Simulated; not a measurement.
# Simulated STM of 1 layer of LiF on Au(100), part 3 of 3

Wanted: filled- and empty-state images of 1 layer of LiF on Au(100).

Plane-wave DFT, PBE-D3(BJ), built-in PAW (the session's first sound run).

So far, work function, upper face (eV): step 2 (relaxing the slab) 4.45; step 3 (band densities for the images) 4.50.

## (4) Varying the input

Level of this step: plane-wave DFT, PBE-D3(BJ), built-in PAW; Tersoff-Hamann images.

A run with a changed input: it repeats the earlier run that gave the images with kpoints.mp_grid.grid from [22, 22, 1] to [5, 5, 1]; its output block differs too.

Input file input.yaml:

```yaml
crystal:
  lattice:
    - [2.84964033, 0.0, 0.0]
    - [0.0, 2.84964033, 0.0]
    - [0.0, 0.0, 25.72]
  atoms:
    - { symbol: Au, position: [0.5, 0.5, 0.3304821151] }
    - { symbol: Au, position: [0.0, 0.0, 0.4097978227] }
    - { symbol: Au, position: [0.5, 0.5, 0.4924224402] }
    - { symbol: Au, position: [0.0, 0.0, 0.5745855055] }
    - { symbol: F, position: [0.0, 0.0, 0.6859286487] }
    - { symbol: Li, position: [0.5, 0.5, 0.6827309116] }
kpoints:
  mp_grid: { grid: [5, 5, 1] }
hamiltonian:
  xc: pbe
  dispersion: d3bj
scf:
  occupations: { method: fermi_dirac, width: 0.05 }
  convergence: { dr2_threshold: 1.0e-09 }
  n_extra_bands: 15
efield:
  axis: 3
  dipole_correction: true
  ramp_position: 0.97
  ramp_width: 0.06
output:
  band_densities: [{ e_range: [-0.4, 0] }, { e_range: [0, 0.4] }]
  write_potential: true
  write_density: true
  volumetric_format: npy
basis:
  ecutwfc: "600 eV"
```

The run is started by

```bash
> dft run input.yaml --threads 2 --pin off --max-ram 3072MiB --backend cpu --events-out ev --progress --plain --runs-dir out
```

Numbers of over 12 decimals in the logs are rounded to 6 here.

What it wrote:

```text
[...]
Crystal: 6 atoms, lattice volume = 208.858 Å³
Basis set: ecut = 600 eV, 6963 PW (Γ)
Bands: 58, of which v1, the nominal top of the filled ones, is band 43 counted from 1 (42 counted from 0)
Symmetry: 8 space group operations
[...]
k-points: 6 of 25
[...]
SCF iter   1: F=—  HF=-53614.550720 eV  |F-HF|=—  |Δ(HF+E_count)|=         —  Δρ=3.41e-3  dr2=1.59e-1  ethr=1.77e-3  p=0.014 e·Å  D=1.19e-2 V/Å  ΔV_dip=-0.31 eV  dr2_dipole=2.02e-2  V_vac-E_F(+/−)=4.72/5.02 eV  ⟨swp⟩=6.8  Hψ=1501  notcnv=0  defer=24
[...]
SCF iter  12: F=-53614.542812 eV  HF=-53614.542812 eV  |F-HF|=5.82e-11  |Δ(HF+E_count)|=   4.10e-9  Δρ=4.20e-7  dr2=4.95e-10  ethr=1.16e-12  p=0.027 e·Å  D=2.38e-2 V/Å  ΔV_dip=-0.61 eV  dr2_dipole=2.23e-12  V_vac-E_F(+/−)=4.71/5.32 eV  ⟨swp⟩=17.2  Hψ=1722  notcnv=0
SCF 1 converged in 12 iterations: F = -53614.542812 eV  dr2 = 4.95e-10
[...]
SCF converged after 12 iterations
Free energy (F): -53614.542812 eV
[...]
Internal energy: -53614.523484 eV  (E = F + TS)
E sigma→0 (E₀):  -53614.533148 eV
Entropy (-TS):   -0.019328 eV (-3.221 meV/atom)
Fermi energy:    3.935921 eV
Dipole field:    D = 0.023808 V/Å  (p = 0.027480 e·Å, saw-weighted, corrected)
Work function:   Φ+ = 4.7085 eV   Φ− = 5.3209 eV
[...]
--- Band table (eV; the first three rows and the last of 6) ---
  k-point 0: bands = [... 39 lower, 1.9178, 2.3763, 2.4788, 2.5300, 2.5300, 3.7882, 5.4276, 7.9344, ... 11 higher]
  k-point 1: bands = [... 39 lower, 1.9690, 2.0088, 2.3333, 2.5392, 2.7780, 5.0351, 7.3277, 8.6156, ... 11 higher]
  k-point 2: bands = [... 39 lower, 2.1837, 2.3478, 2.4540, 2.7790, 4.3897, 6.3610, 7.1258, 7.5503, ... 11 higher]
  k-point 5: bands = [... 39 lower, 2.6299, 2.7409, 4.2584, 5.9782, 7.6586, 7.9884, 9.0885, 9.9195, ... 11 higher]
--- Band densities, each state counted as filled ---
  window                                       electrons  max residual (eV)  cut levels
  e_range: [-0.4, 0]                            1.040000             4.9e-6           0
  e_range: [0, 0.4]                             0.320000             2.1e-5           0
```

The job ended after 5.2 s (2 threads of Intel Xeon Platinum 8488C (Sapphire Rapids), shared host; peak memory 0.65 GiB; 9.6 s of CPU time).

```tsv
quantity	this run	earlier run	difference
work function, upper face (eV)	4.709	4.497	0.21
work function, lower face (eV)	5.321	5.094	0.23
dipole along the normal (e·Å)	0.02748	0.02678	7.0e-4
decay constant at -0.4 V (Å⁻¹)	1.139	1.108	0.031
corrugation at -0.4 V, setpoint from 3 Å (Å)	0.1553	0.1395	0.016
decay constant at +0.4 V (Å⁻¹)	1.919	1.089	0.83
corrugation at +0.4 V, setpoint from 3 Å (Å)	0.8292	0.1773	0.65
```

What moves beyond 0.01 in its unit (for the dipole 0.5 % and 5e-5 e·Å, for corrugations under 0.1 Å a tenth of their size): decay constant at +0.4 V (+0.829 Å⁻¹), corrugation at +0.4 V, setpoint from 3 Å (+0.652 Å), work function, lower face (+0.227 eV), work function, upper face (+0.211 eV) and dipole along the normal (+0.000701 e·Å), among others.

The change shows in the results, which are not taken further.

## (5) A changed input

Another changed input: it repeats the earlier run that gave the images with efield.dipole_correction from true to false and efield.amplitude to 0.05; its output block differs too.

Edit input.yaml of step 4 so:

```diff
@@ -13,3 +13,3 @@
 kpoints:
-  mp_grid: { grid: [5, 5, 1] }
+  mp_grid: { grid: [22, 22, 1] }
 hamiltonian:
@@ -23,5 +23,6 @@
   axis: 3
-  dipole_correction: true
+  dipole_correction: false
   ramp_position: 0.97
   ramp_width: 0.06
+  amplitude: 0.05
 output:
```

What it wrote:

```text
[...]
Crystal: 6 atoms, lattice volume = 208.858 Å³
Basis set: ecut = 600 eV, 6963 PW (Γ)
Bands: 58, of which v1, the nominal top of the filled ones, is band 43 counted from 1 (42 counted from 0)
Symmetry: 8 space group operations
[...]
k-points: 78 of 484
[...]
SCF iter   1: F=—  HF=-53614.620003 eV  |F-HF|=—  |Δ(HF+E_count)|=         —  Δρ=4.00e-3  dr2=8.43e-1  ethr=1.77e-3  p=0.014 e·Å  V_vac-E_F(+/−)=5.16/4.01 eV  ⟨swp⟩=7.4  Hψ=20440  notcnv=0  defer=384
[...]
SCF iter  10: F=-53614.576464 eV  HF=-53614.576464 eV  |F-HF|=5.02e-10  |Δ(HF+E_count)|=  7.28e-11  Δρ=2.07e-7  dr2=7.20e-11  ethr=1.16e-12  p=0.086 e·Å  V_vac-E_F(+/−)=5.33/4.31 eV  ⟨swp⟩=3.6  Hψ=10120  notcnv=0
SCF 1 converged in 10 iterations: F = -53614.576464 eV  dr2 = 7.20e-11
[...]
SCF converged after 10 iterations
Free energy (F): -53614.576464 eV
[...]
Internal energy: -53614.566147 eV  (E = F + TS)
E sigma→0 (E₀):  -53614.571305 eV
Entropy (-TS):   -0.010317 eV (-1.719 meV/atom)
Fermi energy:    4.149098 eV
Dipole field:    D = 0.074651 V/Å  (p = 0.086164 e·Å, saw-weighted)
Work function:   not extracted (applied field tilts the vacuum); planar V_es + V_field profile in the machine report
[...]
--- Band table (eV; the first three rows and the last of 78) ---
  k-point 0: bands = [... 39 lower, 1.7847, 2.2197, 2.3198, 2.3908, 2.3908, 3.7070, 5.3444, 8.2371, ... 11 higher]
  k-point 1: bands = [... 39 lower, 1.8868, 2.1732, 2.2920, 2.3429, 2.4113, 3.8013, 5.4818, 8.2724, ... 11 higher]
  k-point 2: bands = [... 39 lower, 1.9752, 2.0748, 2.2210, 2.2951, 2.4351, 4.0474, 5.8502, 8.3776, ... 11 higher]
  k-point 77: bands = [... 39 lower, 3.1121, 3.1186, 6.5095, 6.5095, 8.7357, 8.7357, 9.6654, 9.6816, ... 11 higher]
--- Band densities, each state counted as filled ---
  window                                       electrons  max residual (eV)  cut levels
  e_range: [-0.4, 0]                            0.479339             5.5e-6           0
  e_range: [0, 0.4]                             0.561983             1.2e-4           0
```

Wall time 58 s (2 threads); peak memory 1.8 GiB; 1.9 min of CPU time.

```tsv
quantity	this run	earlier run	difference
dipole along the normal (e·Å)	0.08616	0.02678	0.059
decay constant at -0.4 V (Å⁻¹)	1.175	1.108	0.067
corrugation at -0.4 V, setpoint from 3 Å (Å)	0.1435	0.1395	0.0040
decay constant at +0.4 V (Å⁻¹)	1.159	1.089	0.069
corrugation at +0.4 V, setpoint from 3 Å (Å)	0.1820	0.1773	0.0047
```

The applied field differs between the two, so the dipoles differ in any case.

With the dipole correction off, the periodic images add a field of their own to the typed one.

Besides the dipole, what moves beyond 0.01 in its unit (for the dipole 0.5 % and 5e-5 e·Å, for corrugations under 0.1 Å a tenth of their size): decay constant at +0.4 V (+0.0693 Å⁻¹) and decay constant at -0.4 V (+0.0673 Å⁻¹).

These numbers are not those of the isolated slab.

## (6) What came out

| Item | Value |
| --- | --- |
| work function | 4.50 eV |
| filled states, sample bias -0.05 V, setpoint the mean density at 3 Å | corrugation 0.091 Å, highest over F |
| filled states, sample bias -0.05 V, setpoint the mean density at 4.5 Å | corrugation 0.016 Å, highest over F |
| filled states, sample bias -0.4 V, setpoint the mean density at 3 Å | corrugation 0.14 Å, highest over F |
| filled states, sample bias -0.4 V, setpoint the mean density at 4.5 Å | corrugation 0.028 Å, highest over F |
| filled states, sample bias -1.2 V, setpoint the mean density at 3 Å | corrugation 0.19 Å, highest over F |
| filled states, sample bias -1.2 V, setpoint the mean density at 4.5 Å | corrugation 0.041 Å, highest over F |
| empty states, sample bias +0.05 V, setpoint the mean density at 3 Å | corrugation 0.29 Å, highest over F |
| empty states, sample bias +0.05 V, setpoint the mean density at 4.5 Å | corrugation 0.30 Å, highest over F |
| empty states, sample bias +0.4 V, setpoint the mean density at 3 Å | corrugation 0.18 Å, highest over F |
| empty states, sample bias +0.4 V, setpoint the mean density at 4.5 Å | corrugation 0.038 Å, highest over F |
| empty states, sample bias +1.2 V, setpoint the mean density at 3 Å | corrugation 0.17 Å, highest over F |
| empty states, sample bias +1.2 V, setpoint the mean density at 4.5 Å | corrugation 0.035 Å, highest over F |

In words: The bright spots lie over F in the filled states and over F in the empty states, with corrugations from 0.016 to 0.30 Å. Between 3 and 5 Å the density falls as exp(−2κz) with κ from 1.05 to 1.58 Å⁻¹, so the current drops by a factor of 8.2 to 24 per ångström. Windows of 0.1 eV or less hold few states of the mesh, so their images are sensitive to sampling. The Tersoff-Hamann model takes an s-wave tip and leaves out forces between tip and sample. The metal is strained in the plane to fit the layer, and one registry was run. Spin-orbit coupling is left out, which matters for the bands of elements this heavy.

[Logs are printed without paths, hosts, clocks, repeated set-up lines and the standing remarks that a program may print on its own settings, such as how far it seeks lower states.]

[Hosts, paths, dates, database ids (printed as entryN), source tags and the programs' standing remarks are cut or masked in the printed files.]
